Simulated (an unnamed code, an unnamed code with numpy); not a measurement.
# Carriers in SiGe ([001] superlattice of 3 + 3 atomic layers, cell built by hand), part 3 of 3

Wanted: the gap, valleys, effective masses and constant-relaxation-time transport of SiGe ([001] superlattice of 3 + 3 atomic layers, cell built by hand).

unnamed code; DFT r2SCAN, scalar-relativistic, plane waves, PAW; PAW set soft_1.

So far. Step 5 (Bands over the whole zone): On this path the gap is indirect, 0.68 eV, with the valence top at Γ and the conduction bottom between Γ and M. The least direct gap is 0.77 eV. Step 8 (Curvature at the band edges): The refined gap is 0.681 eV, within a few meV of the value on the ground-state mesh.

The structure was built from a prototype and need not be the compound's stable phase.

## 9. Transport from the interpolated bands

Boltzmann transport with one relaxation time: doping only moves the chemical potential, and τ drops out of the Seebeck and Hall coefficients.

This step: DFT r2SCAN, scalar-relativistic, plane waves, PAW; PAW set soft_1 (unnamed code with numpy post-processing).

Numbers from this step:

- hole density-of-states mass at 300 K: 0.702 m_e, all valleys
- electron density-of-states mass at 300 K: 0.631 m_e, all valleys; rough where light
- gap used: 0.6808 eV

Rigid bands, constant relaxation time; rows that the mesh does not resolve are left out; y agrees with x. Transport, by row, the first 40 of 48 rows:

```
T (K)  doping (cm^-3, + holes)  mu - E_VBM (eV)  S x (uV/K)  S z (uV/K)  sigma/tau x (1/(Ω m s))  sigma/tau z (1/(Ω m s))  kappa_e/tau x (W/(m K s))  kappa_e/tau z (W/(m K s))  S² sigma/tau x (W/(m K² s))  S² sigma/tau z (W/(m K² s))  R_H, B along z (cm³/C)  Lorenz number (1e-8 V²/K²)  conductivity mass (m_e)  minority/majority carriers  mean S with tau ~ 1/DOS (uV/K)
  300                 -1.00e21           0.9845       -47.7       -30.5                  8.17e19                  5.26e19                    6.05e14                    3.52e14                      1.86e11                      4.89e10                -0.00355                        2.41                    0.391                    4.30e-19                            -6.8
  300                 -3.00e20            0.849       -72.7       -87.3                  2.91e19                  1.86e19                    2.01e14                    1.19e14                      1.54e11                      1.42e11                 -0.0157                        2.27                     0.33                    2.70e-16                           -36.4
  300                 -1.00e20           0.7735      -120.5      -160.1                  1.10e19                  5.36e18                    7.30e13                    3.46e13                      1.60e11                      1.37e11                 -0.0537                         2.2                    0.309                    1.50e-14                           -63.6
  300                 -3.00e19           0.7184        -188      -252.1                  3.60e18                  1.29e18                    2.41e13                    9.50e12                      1.27e11                      8.20e10                  -0.192                        2.26                    0.299                    4.20e-13                          -110.2
  300                 -1.00e19           0.6805      -264.9      -336.8                  1.24e18                  3.84e17                    8.28e12                    3.15e12                      8.74e10                      4.35e10                  -0.592                        2.29                    0.294                    5.50e-12                          -183.9
  300                 -3.00e18           0.6455      -361.2      -434.7                  3.79e17                  1.10e17                    2.50e12                    9.46e11                      4.94e10                      2.08e10                   -1.99                        2.28                    0.292                    7.00e-11                          -279.7
  300                 -1.00e18           0.6159      -453.6      -527.4                  1.27e17                  3.62e16                    8.35e11                    3.16e11                      2.61e10                      1.01e10                   -5.98                        2.28                    0.292                    6.60e-10                            -372
  300                 -1.00e17           0.5558        -651      -724.8                  1.27e16                  3.60e15                    8.35e10                    3.16e10                       5.39e9                       1.89e9                   -59.8                        2.28                    0.291                     6.80e-8                          -569.4
  300                  1.00e17            0.129       660.3         631                  7.68e15                  1.09e16                    4.83e10                    5.83e10                       3.35e9                       4.35e9                    36.9                        1.96                    0.322                     6.80e-8                           600.2
  300                  1.00e18           0.0689       462.2         433                  7.70e16                  1.09e17                    4.86e11                    5.85e11                      1.65e10                      2.05e10                    3.66                        1.97                    0.321                    6.60e-10                           402.1
  300                  3.00e18           0.0392       368.1       339.3                  2.33e17                  3.26e17                    1.48e12                    1.77e12                      3.15e10                      3.76e10                    1.21                        1.99                     0.32                    7.00e-11                             308
  300                  1.00e19           0.0036       266.9       238.9                  7.92e17                  1.07e18                    5.14e12                    6.08e12                      5.64e10                      6.13e10                   0.348                        2.05                    0.318                    5.30e-12                           206.4
  300                  3.00e19          -0.0372       181.1       155.5                  2.47e18                  3.09e18                    1.70e13                    1.94e13                      8.12e10                      7.46e10                   0.107                        2.21                    0.316                    3.60e-13                           117.9
  300                  1.00e20          -0.1036       113.9        95.6                  8.58e18                  8.95e18                    6.42e13                    6.77e13                      1.11e11                      8.18e10                  0.0304                         2.5                    0.324                    8.40e-15                            43.1
  300                  3.00e20          -0.1902        77.8        76.9                  2.61e19                  2.40e19                    1.81e14                    1.75e14                      1.58e11                      1.41e11                  0.0127                        2.35                    0.333                    9.80e-17                            43.7
  300                  1.00e21          -0.3667        31.7        29.4                  8.80e19                  8.22e19                    6.25e14                    5.71e14                      8.87e10                      7.08e10                 0.00437                        2.35                    0.328                    3.20e-20                            17.2
  600                 -1.00e21           0.9702       -91.3       -72.7                  8.14e19                  4.87e19                    1.17e15                    6.66e14                      6.79e11                      2.58e11                -0.00365                        2.36                      0.4                    3.20e-10                           -35.6
  600                 -3.00e20           0.8268      -140.3      -145.7                  2.77e19                  1.72e19                    3.81e14                    1.94e14                      5.45e11                      3.66e11                  -0.015                        2.19                    0.349                     1.70e-8                             -74
  600                 -1.00e20            0.737      -207.4      -232.9                  1.00e19                  5.56e18                    1.32e14                    6.15e13                      4.31e11                      3.01e11                 -0.0502                        2.12                     0.33                     2.90e-7                          -129.3
  600                 -3.00e19           0.6604      -296.5      -334.4                  3.14e18                  1.58e18                    4.09e13                    1.79e13                      2.76e11                      1.77e11                  -0.176                        2.11                    0.322                     4.30e-6                          -209.6
  600                 -1.00e19            0.599      -385.9      -428.3                  1.06e18                  5.16e17                    1.39e13                    5.99e12                      1.59e11                      9.46e10                  -0.537                        2.13                     0.32                     4.20e-5                          -295.9
  600                 -3.00e18            0.535        -487      -530.4                  3.22e17                  1.54e17                    4.37e12                    2.00e12                      7.63e10                      4.32e10                    -1.8                        2.24                    0.319                     4.90e-4                          -395.8
  600                 -1.00e18           0.4779      -575.8        -613                  1.08e17                  5.16e16                    1.99e12                    1.26e12                      3.58e10                      1.94e10                   -5.34                        3.26                    0.317                      0.0044                          -482.1
  600                 -1.00e17           0.3733      -489.8      -280.6                  1.71e16                  9.93e15                    3.92e12                    3.59e12                       4.11e9                       7.82e8                   -25.6                        43.2                        -                        0.25                          -318.5
  600                  1.00e17           0.3017       354.8       526.9                  1.48e16                  1.42e16                    4.49e12                    2.61e12                       1.86e9                       3.96e9                    5.37                        44.1                        -                        0.25                           419.5
  600                  1.00e18            0.197       565.8         545                  8.47e16                  9.46e16                    1.90e12                    1.62e12                      2.71e10                      2.81e10                    3.38                        3.42                    0.322                      0.0044                           480.2
  600                  3.00e18           0.1396         480       454.8                  2.52e17                  2.82e17                    3.68e12                    3.89e12                      5.81e10                      5.83e10                    1.15                        2.39                    0.323                     4.80e-4                           390.8
  600                  1.00e19           0.0749       378.9       354.1                  8.43e17                  9.31e17                    1.16e13                    1.26e13                      1.21e11                      1.17e11                   0.346                        2.28                    0.323                     4.20e-5                           289.4
  600                  3.00e19           0.0112       289.1       266.8                  2.55e18                  2.73e18                    3.48e13                    3.76e13                      2.13e11                      1.95e11                   0.115                        2.28                    0.324                     4.00e-6                           200.1
  600                  1.00e20           -0.072       200.3       185.6                  8.63e18                  8.62e18                    1.15e14                    1.20e14                      3.46e11                      2.97e11                  0.0355                        2.26                    0.327                     2.40e-7                           117.6
  600                  3.00e20          -0.1738       131.3       127.6                  2.62e19                  2.46e19                    3.32e14                    3.18e14                      4.53e11                      4.00e11                  0.0132                        2.12                    0.329                     1.10e-8                            80.1
  600                  1.00e21          -0.3601        63.1        57.8                  8.66e19                  7.92e19                    1.15e15                    1.01e15                      3.44e11                      2.65e11                 0.00436                        2.18                    0.335                    9.20e-11                            36.9
  900                 -1.00e21           0.9493      -129.2      -116.8                  8.10e19                  4.67e19                    1.66e15                    9.77e14                      1.35e12                      6.37e11                -0.00374                        2.28                    0.405                     4.60e-7                             -65
  900                 -3.00e20           0.7898      -196.2      -193.7                  2.64e19                  1.58e19                    5.38e14                    2.81e14                      1.02e12                      5.93e11                 -0.0143                         2.2                    0.369                     1.20e-5                          -115.2
  900                 -1.00e20           0.6804      -273.6      -281.9                  9.25e18                  5.32e18                    1.88e14                    9.20e13                      6.93e11                      4.23e11                 -0.0464                        2.18                    0.355                     1.50e-4                          -184.7
  900                 -3.00e19           0.5776      -367.7      -380.2                  2.85e18                  1.59e18                    6.37e13                    3.35e13                      3.86e11                      2.30e11                  -0.159                        2.45                    0.348                      0.0019                          -273.6
  900                 -1.00e19           0.4906      -442.1      -443.1                  9.85e17                  5.50e17                    4.00e13                    2.96e13                      1.93e11                      1.08e11                  -0.459                        4.83                    0.341                       0.017                            -340
  900                 -3.00e18           0.4069      -409.6      -329.1                  3.78e17                  2.27e17                    6.11e13                    5.35e13                      6.34e10                      2.46e10                  -0.998                        19.9                        -                        0.14                          -271.1
  900                 -1.00e18             0.36      -228.5       -67.9                  2.62e17                  1.80e17                    8.26e13                    6.57e13                      1.37e10                       8.31e8                  -0.883                        36.4                        -                        0.48                           -69.2
  900                 -1.00e17           0.3343       -64.7       108.2                  2.41e17                  1.83e17                    8.89e13                    6.49e13                       1.01e9                       2.14e9                  -0.459                        40.5                        -                        0.93                            76.6
```

Mean of the diagonal. Seebeck coefficient against p-type doping:

```csv
p-type doping (cm^-3),300 K (μV/K),600 K (μV/K),900 K (μV/K)
1.0e17,651,412,32.5
1.0e18,452,559,194
3.0e18,358,472,379
1.0e19,258,371,416
3.0e19,173,282,343
1.0e20,108,195,249
3.0e20,77.5,130,169
1.0e21,30.9,61.3,88.2
```

Density of states against energy, zero at the valence-band maximum; read off at these points:

| energy (eV) | density of states (states/eV/cell) |
| --- | --- |
| -1.4 | 2.44 |
| -1.2 | 1.76 |
| -1.0 | 1.81 |
| -0.8 | 1.19 |
| -0.6 | 0.904 |
| -0.4 | 0.623 |
| -0.2 | 0.471 |
| 0.0 | 0.019 |
| 0.2 | 0 |
| 0.4 | 0 |
| 0.6 | 0 |
| 0.8 | 0.311 |
| 1.0 | 1.01 |
| 1.2 | 1.47 |
| 1.4 | 1.91 |
| 1.6 | 2.01 |
| 1.8 | 3.03 |
| 2.0 | 4.21 |

The hot, lightly doped rows show conduction by both carriers. Its onset is set by the gap, which a semilocal level does not get right.

Settings: bands on 12×12×12 points, 1027 star functions (5 a point), sums on 88×88×121; no shift of the gap.

The thermal density-of-states mass of electrons, 0.63 mₑ, differs from 0.54 mₑ from the curvature and the valley count: further valleys within a few kT add their states.

## 10. What came out

```
gap                                                      : 0.681 eV, indirect
valence-band maximum                                     : Γ
conduction-band minimum                                  : Γ–M at 0.46
electron masses (mₑ)                                     : 0.192, 0.192, 1.08
electron valleys                                         : 2
hole masses along [100], from the top branch down (mₑ)   : 1.9, 0.069, 0.246
hole masses along [001], from the top branch down (mₑ)   : 0.23, 0.23, 0.0996
Seebeck coefficient at 300 K, n-type 1e19 cm⁻³ (x, y, z) : -265, -265, -337 µV/K
Seebeck coefficient at 300 K, p-type 1e19 cm⁻³ (x, y, z) : 267, 267, 239 µV/K
```

SiGe ([001] superlattice of 3 + 3 atomic layers, cell built by hand) has an indirect gap of 0.68 eV at this level, from Γ to Γ–M at 0.46, with conductivity masses of 0.26 mₑ (from the curvature) for electrons and 0.32 mₑ (thermal average) for holes. The conduction valley is strongly anisotropic: its heaviest mass is 5.6 times its lightest. A second conduction valley lies only 0.063 eV higher, within a few kT at 300 K, so it holds a share of the electrons that grows with its mass, and the mass of the lowest valley alone does not describe them. The valence top is 2-fold degenerate, so holes have several branches whose masses depend on direction. At 1e20 cm⁻³ and 300 K the power factor over τ is larger for electrons, by a factor of 1.5; equal relaxation times are assumed, which favours heavy bands. At low doping and high temperature, carriers excited across this gap cut the Seebeck coefficient and raise the Lorenz number. Between 1e17 and 1e18 cm⁻³ the Seebeck coefficient of holes falls by 198 µV/K, the (k/e) ln 10 = 198 µV/K a decade of a non-degenerate gas. The Lorenz number goes from 1.96 there (1.86 for one parabolic band at constant τ) to 2.35 at 1e21 cm⁻³, near the degenerate limit of 2.44, in 1e-8 V²/K². At 300 K and 1e18 cm⁻³ the electrons give a Lorenz number of 2.28e-8 V²/K², against 1.86e-8 for one parabolic band: non-parabolic or further bands raise it, and so does an edge that the interpolation resolves poorly, so the value is rough. Semilocal functionals usually give gaps that are too small, and light masses that are too light along with them. Spin–orbit coupling is left out, which can shift and split bands of the heavier elements. The PAW files were made for PBE, whichever functional acts on the valence electrons. The cell was built by hand with ideal stacking and relaxed free-standing, without a substrate.

Measured cost of this study's runs, whether or not they are used above (unnamed code, r2SCAN, SiGe, 6 atoms, cutoff 500 eV), all on 4 threads of Intel Xeon at 2.50GHz (Skylake/Cascade Lake), shared host:

| run | k-mesh | dense mesh | runs | wall time |
| --- | --- | --- | --- | --- |
| SCF | 6×6×6 | – | 1 | 19 s |
| cell relaxation | 8×8×8 | – | 2 | 1.8 to 2.4 min each |
| SCF, dense-mesh levels and bands, from a saved state | 8×8×8 | 12×12×12 | 1 | 73 s |
| SCF and states at listed k-points, from a saved state | 8×8×8 | – | 3 | 38 to 100 s each |

Each time is that of one step. Some steps read the files of earlier runs, which need not all be listed here.

[Launcher and loader lines and one remark on files are left out of these logs.]

[Logs are printed without paths, hosts, clocks, repeated set-up lines and the standing remarks that a program may print on its own settings, such as how far it seeks lower states.]

[Hosts, paths, dates, database ids (printed as entryN), source tags and the programs' standing remarks are cut or masked in the printed files.]
